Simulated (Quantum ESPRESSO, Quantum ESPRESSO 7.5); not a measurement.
# 2H-WSeTe, 1 layer, stepped through the field along the normal

Wanted: a table for 2H-WSeTe, 1 layer against the field along the normal, and what can be fitted to it.

Main program and level: Quantum ESPRESSO 7.5; plane-wave DFT, PBE, PseudoDojo fully relativistic norm-conserving pseudopotentials (geometry by pw.x at PBE-D3(BJ), GBRV ultrasoft).

## Step 1: Set-up

The cell holds 3 atoms: 1 Te, 1 W and 1 Se. Cell: a = 3.435 Å, b = 3.435 Å, c = 20.858 Å, α = 90.0°, β = 90.0°, γ = 120.0°. It derives from WSeTe. Vacuum lies along c.

Set-up: Cell and atoms are relaxed without a field with a D3(BJ) correction and then held. Sawtooth field with dipole correction, 17 Å of vacuum in the starting cell, Fermi-Dirac smearing of 0.002 Ry; bands along a path at each field. Spin-orbit coupling with fully relativistic files.

Members -0.1, 0.2 and -0.2 took the same steps and show in the table alone.

This sheet is a model structure: its symmetry is held, and its stability is not tested here.

## Step 2: Variable-cell relaxation of the reference

What the set-up leaves free in this member is relaxed.

Input file ref.relax.in:

```
&control
  prefix = 'ref.relax'
  outdir = './out'
  pseudo_dir = './pseudo'
  nstep = 80
  forc_conv_thr = 0.0004
  calculation = 'vc-relax'
  etot_conv_thr = 1e-06
/
&system
  ibrav = 0
  nat = 3
  ntyp = 3
  ecutwfc = 50
  ecutrho = 250
  vdw_corr = 'grimme-d3'
  dftd3_version = 4
  occupations = 'smearing'
  smearing = 'fd'
  degauss = 0.004
/
&electrons
  conv_thr = 1e-09
  mixing_beta = 0.4
  electron_maxstep = 120
  mixing_mode = 'plain'
/
&ions
/
&cell
  cell_dofree = '2Dxy'
  press_conv_thr = 0.3
/
ATOMIC_SPECIES
  Te  127.6000  te_pbe_v1.uspp.F.UPF
  W   183.8400  w_pbe_v1.2.uspp.F.UPF
  Se  78.9710  se_pbe_v1.uspp.F.UPF
CELL_PARAMETERS angstrom
  3.43500000000000 0.00000000000000 0.00000000000000
  -1.71750000000000 2.97479726199955 0.00000000000000
  0.00000000000000 0.00000000000000 20.85754675610717
ATOMIC_POSITIONS crystal
  Te  0.333333333300 0.666666666700 0.407526354820
  W   0.000000000000 0.000000000000 0.506192473637
  Se  0.333333333300 0.666666666700 0.592473645180
K_POINTS automatic
  12 12 1 0 0 0
```

The run is started by

```
$ OMP_NUM_THREADS=1 mpirun -n 4 pw.x -nk 4 -in ref.relax.in > ref.relax.out
```

Log:

```text
Program PWSCF v.7.5 starts
[citation notice left out]

     Parallel version (MPI & OpenMP), running on       4 processor cores
     Number of MPI processes:                 4
     Threads/MPI process:                     1

     MPI processes distributed on     1 nodes
[...]
Current dimensions of program PWSCF are:
     Max number of different atomic species (ntypx) = 10
     Max number of k-points (npk) =  40000
     Max angular momentum in pseudopotentials (lmaxx) =  4
     Message from routine setup:
     using ibrav=0 with symmetry is DISCOURAGED, use correct ibrav instead

     K-points division:     npool     =       4
     Subspace diagonalization in iterative solution of the eigenvalue problem:
     a serial algorithm will be used

     G-vector sticks info
     --------------------
     sticks:   dense  smooth     PW     G-vecs:    dense   smooth      PW
     Sum         733     583    163                96151    68931   11023

     Using Slab Decomposition

     bravais-lattice index     =            0
     lattice parameter (alat)  =       6.4912  a.u.
     unit-cell volume          =    1438.2817 (a.u.)^3
     number of atoms/cell      =            3
     number of atomic types    =            3
     number of electrons       =        26.00
     number of Kohn-Sham states=           17
     kinetic-energy cutoff     =      50.0000  Ry
     charge density cutoff     =     250.0000  Ry
     scf convergence threshold =      1.0E-09
     mixing beta               =       0.4000
     number of iterations used =            8  plain     mixing
     energy convergence thresh.=      1.0E-06
     force convergence thresh. =      4.0E-04
     press convergence thresh. =      3.0E-01
     Exchange-correlation= SLA  PW   PBE  PBE
                           (   1   4   3   4   0   0   0)
     nstep                     =           80

     celldm(1)=   6.491209  celldm(2)=   0.000000  celldm(3)=   0.000000
     celldm(4)=   0.000000  celldm(5)=   0.000000  celldm(6)=   0.000000

     crystal axes: (cart. coord. in units of alat)
               a(1) = (   1.000000   0.000000   0.000000 )
               a(2) = (  -0.500000   0.866025   0.000000 )
               a(3) = (   0.000000   0.000000   6.072066 )

     reciprocal axes: (cart. coord. in units 2 pi/alat)
               b(1) = (  1.000000  0.577350 -0.000000 )
               b(2) = (  0.000000  1.154701  0.000000 )
               b(3) = (  0.000000 -0.000000  0.164689 )

     PseudoPot. # 1 for Te read from file:
     ./pseudo/te_pbe_v1.uspp.F.UPF
     Pseudo is Ultrasoft + core correction, Zval =  6.0
     Generated by new atomic code, or converted to UPF format
     Using radial grid of  891 points,  5 beta functions with:
                l(1) =   0
                l(2) =   0
                l(3) =   1
                l(4) =   1
                l(5) =   2
     Q(r) pseudized with  6 coefficients,  rinner =    1.800   1.800   1.800
                                                       1.800   1.800

     PseudoPot. # 2 for W  read from file:
     ./pseudo/w_pbe_v1.2.uspp.F.UPF
     Pseudo is Ultrasoft + core correction, Zval = 14.0
     Generated by new atomic code, or converted to UPF format
     Using radial grid of  923 points,  8 beta functions with:
                l(1) =   0
                l(2) =   0
                l(3) =   0
                l(4) =   1
                l(5) =   1
                l(6) =   2
                l(7) =   2
                l(8) =   3
     Q(r) pseudized with  6 coefficients,  rinner =    1.350   1.350   1.350
                                                       1.350   1.350   1.350
                                                       1.350

     PseudoPot. # 3 for Se read from file:
     ./pseudo/se_pbe_v1.uspp.F.UPF
     Pseudo is Ultrasoft + core correction, Zval =  6.0
     Generated by new atomic code, or converted to UPF format
     Using radial grid of  877 points,  6 beta functions with:
                l(1) =   0
                l(2) =   0
                l(3) =   1
                l(4) =   1
                l(5) =   2
                l(6) =   2
     Q(r) pseudized with  8 coefficients,  rinner =    1.300   1.300   1.300
                                                       1.300   1.300

     atomic species   valence    mass     pseudopotential
     Te                6.00   127.60000     Te( 1.00)
     W                14.00   183.84000     W ( 1.00)
     Se                6.00    78.97100     Se( 1.00)

      6 Sym. Ops. (no inversion) found

   Cartesian axes

     site n.     atom                  positions (alat units)
         1        Te     tau(   1) = (  -0.0000000   0.5773503   2.4745269  )
         2        W      tau(   2) = (   0.0000000   0.0000000   3.0736341  )
         3        Se     tau(   3) = (  -0.0000000   0.5773503   3.5975391  )

     --------------------------------------------
     DFT-D3 Dispersion Correction (3-body terms):
     --------------------------------------------
       Reference C6 values for interpolation:

         atom   Coordination number   C6
         Se         0.000           427.35
         Se         0.990           427.57
         Se         1.981           421.05
         Te         0.000           851.07
         Te         0.981           850.20
         Te         1.964           837.16
         W          0.000          1628.72
         W          1.929          1086.81
         W         10.915           796.19

       Values used:

         atom   Coordination number  R0_AB[au]  C6      C8
         Te         4.816            3.676    837.16  84978.05
         W          7.583            3.766    796.19 128250.55
         Se         3.408            3.332    421.05  29958.36

         Molecular C6 ( Ry / a.u.^6 ) =      6028.73

     number of k points=    19  Fermi-Dirac smearing, width (Ry)=  0.0040
                       cart. coord. in units 2pi/alat
        k(    1) = (   0.0000000   0.0000000   0.0000000), wk =   0.0138889
        k(    2) = (   0.0000000   0.0962250   0.0000000), wk =   0.0833333
        k(    3) = (   0.0000000   0.1924501   0.0000000), wk =   0.0833333
        k(    4) = (   0.0000000   0.2886751   0.0000000), wk =   0.0833333
        k(    5) = (   0.0000000   0.3849002   0.0000000), wk =   0.0833333
        k(    6) = (   0.0000000   0.4811252   0.0000000), wk =   0.0833333
        k(    7) = (   0.0000000  -0.5773503   0.0000000), wk =   0.0416667
        k(    8) = (   0.0833333   0.1443376   0.0000000), wk =   0.0833333
[...]
iteration #  1     ecut=    50.00 Ry     beta= 0.40
     Davidson diagonalization with overlap
     ethr =  1.00E-06,  avg # of iterations =  8.9

     negative rho (up, down):  6.866E-02 0.000E+00

     total cpu time spent up to now is       61.7 secs

     total energy              =    -229.37250864 Ry
     estimated scf accuracy    <       0.00260529 Ry

[...]
iteration #  9     ecut=    50.00 Ry     beta= 0.40
[...]
negative rho (up, down):  6.862E-02 0.000E+00

[...]
End of self-consistent calculation

[...]
the Fermi energy is     0.7921 ev

!    total energy              =    -229.37355446 Ry
     estimated scf accuracy    <          6.6E-10 Ry
     smearing contrib. (-TS)   =      -0.00000008 Ry
     internal energy E=F+TS    =    -229.37355438 Ry

     The total energy is F=E-TS. E is the sum of the following terms:
     one-electron contribution =    -974.49629526 Ry
     hartree contribution      =     487.65634797 Ry
     xc contribution           =     -85.34831447 Ry
     ewald contribution        =     342.89187546 Ry
     DFT-D3 Dispersion         =      -0.07716809 Ry

     convergence has been achieved in   9 iterations

     negative rho (up, down):  6.862E-02 0.000E+00

     Forces acting on atoms (cartesian axes, Ry/au):

     atom    1 type  1   force =    -0.00000000   -0.00000000    0.04061066
     atom    2 type  2   force =    -0.00000000   -0.00000000   -0.00372653
     atom    3 type  3   force =     0.00000000    0.00000000   -0.03688413

     Total force =     0.054987     Total SCF correction =     0.000034

     Computing stress (Cartesian axis) and pressure

     negative rho (up, down):  6.862E-02 0.000E+00
          total   stress  (Ry/bohr**3)                   (kbar)     P=      -16.42
  -0.00007028  -0.00000000   0.00000000          -10.34       -0.00        0.00
   0.00000000  -0.00007028   0.00000000            0.00      -10.34        0.00
   0.00000000   0.00000000  -0.00019435            0.00        0.00      -28.59

     Energy error            =      1.2E-02 Ry
     Gradient error          =      4.1E-02 Ry/Bohr
     Cell gradient error     =      1.0E+01 kbar

     number of scf cycles    =   3
     number of bfgs steps    =   2

     enthalpy           old  =    -229.3615638069 Ry
     enthalpy           new  =    -229.3735544591 Ry

     CASE: enthalpy          _new < enthalpy          _old

     new trust radius        =       0.1402801394 bohr
     new conv_thr            =       0.0000000010 Ry

     new unit-cell volume =   1391.73532 a.u.^3 (   206.23390 Ang^3 )
     density =      3.14348 g/cm^3

CELL_PARAMETERS (angstrom)
   3.378960345  -0.000000000   0.000000000
  -1.689480172   2.926265497   0.000000000
   0.000000000   0.000000000  20.857546756

ATOMIC_POSITIONS (crystal)
Te               0.3333333333        0.6666666667        0.4156158411
W               -0.0000000000       -0.0000000000        0.5063636950
Se               0.3333333333        0.6666666667        0.5842129375

[...]
NEW-OLD atomic charge density approx. for the potential
     New effective cutoffs (rho, wfc):  258.16   51.66

     negative rho (up, down):  6.824E-02 0.000E+00

     total cpu time spent up to now is       83.7 secs

     per-process dynamical memory:   109.9 Mb

[...]
!    total energy              =    -229.37851194 Ry
[...]
Total force =     0.010672     Total SCF correction =     0.000054
[...]
number of bfgs steps    =   3
[...]
new trust radius        =       0.0238841372 bohr
[...]
!    total energy              =    -229.37876699 Ry
[...]
Total force =     0.003208     Total SCF correction =     0.000047
[...]
number of bfgs steps    =   4
[...]
new trust radius        =       0.0035094040 bohr
[...]
!    total energy              =    -229.37879951 Ry
[...]
Total force =     0.002423     Total SCF correction =     0.000010
[...]
number of bfgs steps    =   5
[...]
WARNING: bfgs curvature condition failed, Theta= 0.943
     new trust radius        =       0.0038603444 bohr
[...]
!    total energy              =    -229.37882861 Ry
[...]
Total force =     0.002095     Total SCF correction =     0.000012
[...]
number of bfgs steps    =   6
[...]
new trust radius        =       0.0057905166 bohr
[...]
!    total energy              =    -229.37886302 Ry
[...]
Total force =     0.001724     Total SCF correction =     0.000016
[...]
number of bfgs steps    =   7
[...]
new trust radius        =       0.0086857749 bohr
[...]
!    total energy              =    -229.37890275 Ry
[...]
Total force =     0.001176     Total SCF correction =     0.000004
[...]
number of bfgs steps    =   8
[...]
new trust radius        =       0.0130286624 bohr
[...]
!    total energy              =    -229.37893019 Ry
[...]
Total force =     0.000335     Total SCF correction =     0.000006
[...]
number of bfgs steps    =   9
[...]
new trust radius        =       0.0028240160 bohr
[...]
Self-consistent Calculation

     iteration #  1     ecut=    50.00 Ry     beta= 0.40
     Davidson diagonalization with overlap
     ethr =  1.00E-06,  avg # of iterations =  2.0

     Threshold (ethr) on eigenvalues was too large:
     Diagonalizing with lowered threshold

     Davidson diagonalization with overlap
     ethr =  2.46E-09,  avg # of iterations =  4.1

     negative rho (up, down):  6.753E-02 0.000E+00

     total cpu time spent up to now is      248.5 secs

     total energy              =    -229.37893103 Ry
     estimated scf accuracy    <       0.00000023 Ry

[...]
iteration #  8     ecut=    50.00 Ry     beta= 0.40
[...]
negative rho (up, down):  6.753E-02 0.000E+00

[...]
End of self-consistent calculation

          k = 0.0000 0.0000 0.0000 (  8723 PWs)   bands (ev):

   -73.8357 -38.0722 -37.9651 -37.9651 -13.9657 -12.5216  -5.7906  -2.2240
    -2.0215  -2.0215  -0.6402  -0.6402  -0.1365   3.0534   3.0534   3.7946
     3.7946

          k = 0.0000 0.0972 0.0000 (  8629 PWs)   bands (ev):

   -73.8353 -38.0701 -37.9758 -37.9676 -13.8756 -12.4455  -5.6650  -2.5003
    -2.0720  -1.9644  -0.8047  -0.7662  -0.1282   2.7651   3.0945   3.2001
     3.7119

          k = 0.0000 0.1943 0.0000 (  8597 PWs)   bands (ev):

   -73.8342 -38.0645 -38.0051 -37.9746 -13.6221 -12.2185  -5.3119  -3.1115
    -2.4138  -1.8844  -1.1702  -0.9691  -0.2808   2.2095   2.6806   2.9026
     3.8068

          k = 0.0000 0.2915 0.0000 (  8599 PWs)   bands (ev):

   -73.8326 -38.0570 -38.0448 -37.9841 -13.2576 -11.8465  -4.8447  -3.8593
    -3.1209  -2.0219  -1.5496  -0.9007  -0.6511   1.8123   2.5515   2.8647
     4.0556

          k = 0.0000 0.3887 0.0000 (  8558 PWs)   bands (ev):

   -73.8311 -38.0844 -38.0493 -37.9936 -12.8711 -11.3590  -4.9852  -4.1432
    -3.9085  -2.2925  -1.7897  -0.9397  -0.6424   1.8784   2.3361   3.2673
     4.2286

          k = 0.0000 0.4858 0.0000 (  8590 PWs)   bands (ev):

   -73.8300 -38.1132 -38.0437 -38.0006 -12.5728 -10.8692  -5.7286  -4.6324
    -3.7898  -2.4993  -1.8821  -0.9026  -0.4450   2.1648   2.3088   3.5145
     4.3040

[...]
the Fermi energy is     0.8115 ev

!    total energy              =    -229.37893112
[key lines of the parts left out:]
convergence has been achieved in   8 iterations
```

Elapsed: 5 min, on 4 MPI ranks of Arm Neoverse V1, shared host; peak memory 1.1 GiB.

The steps of the relaxation:

```csv
step,energy less that of the first step (eV),largest force (eV/Å),volume (Å³)
1,0.0000,2.3529,213.13
2,-0.2114,1.7275,211.13
3,-0.3746,1.0441,208.96
4,-0.4420,0.2232,206.23
5,-0.4455,0.0671,206.93
6,-0.4459,0.0459,207.13
7,-0.4463,0.0411,207.34
8,-0.4468,0.0356,207.66
9,-0.4473,0.0247,208.14
10,-0.4477,0.0064,208.87
11,-0.4477,0.0020,209.02
12,-0.4466,0.0019,209.02
```

```csv
cell as run,before,after,change
a (Å),3.435,3.402,-1.0 %
b (Å),3.435,3.402,-1.0 %
```

The atoms that moved most (Å, along periodic axes as changes of fractional coordinates times the final cell, across vacuum about the mean position):

```csv
atom,dx,dy,dz,length
Se3,0.000,0.000,-0.169,0.169
Te1,0.000,0.000,0.168,0.168
```

Final coordinates:

```
Te W Se
1.0
     3.40174    0.00000    0.00000
    -1.70087    2.94599    0.00000
     0.00000    0.00000   20.85755
Te W Se
1 1 1
Direct
  0.33333 0.66667 0.41560
  0.00000 0.00000 0.50624
  0.33333 0.66667 0.58435
```

 The last row is no step: it is a fresh SCF in the final cell with a new plane-wave basis, +1 meV from the row before.

This step gave:

| Item | Value |
| --- | --- |
| free energy | -3120.8582 eV |
| Fermi energy | 0.8114 eV |

[end of part 1 of 4]

[Logs are printed without paths, hosts, clocks, repeated set-up lines and the standing remarks that a program may print on its own settings, such as how far it seeks lower states.]

[Hosts, paths, dates, database ids (printed as entryN), source tags and the programs' standing remarks are cut or masked in the printed files.]

[Maps of the electrostatic potential energy from the unnamed code leave out the sawtooth potential of an applied field or a dipole correction, so their vacuum need not be flat; planar profiles and work functions include it.]
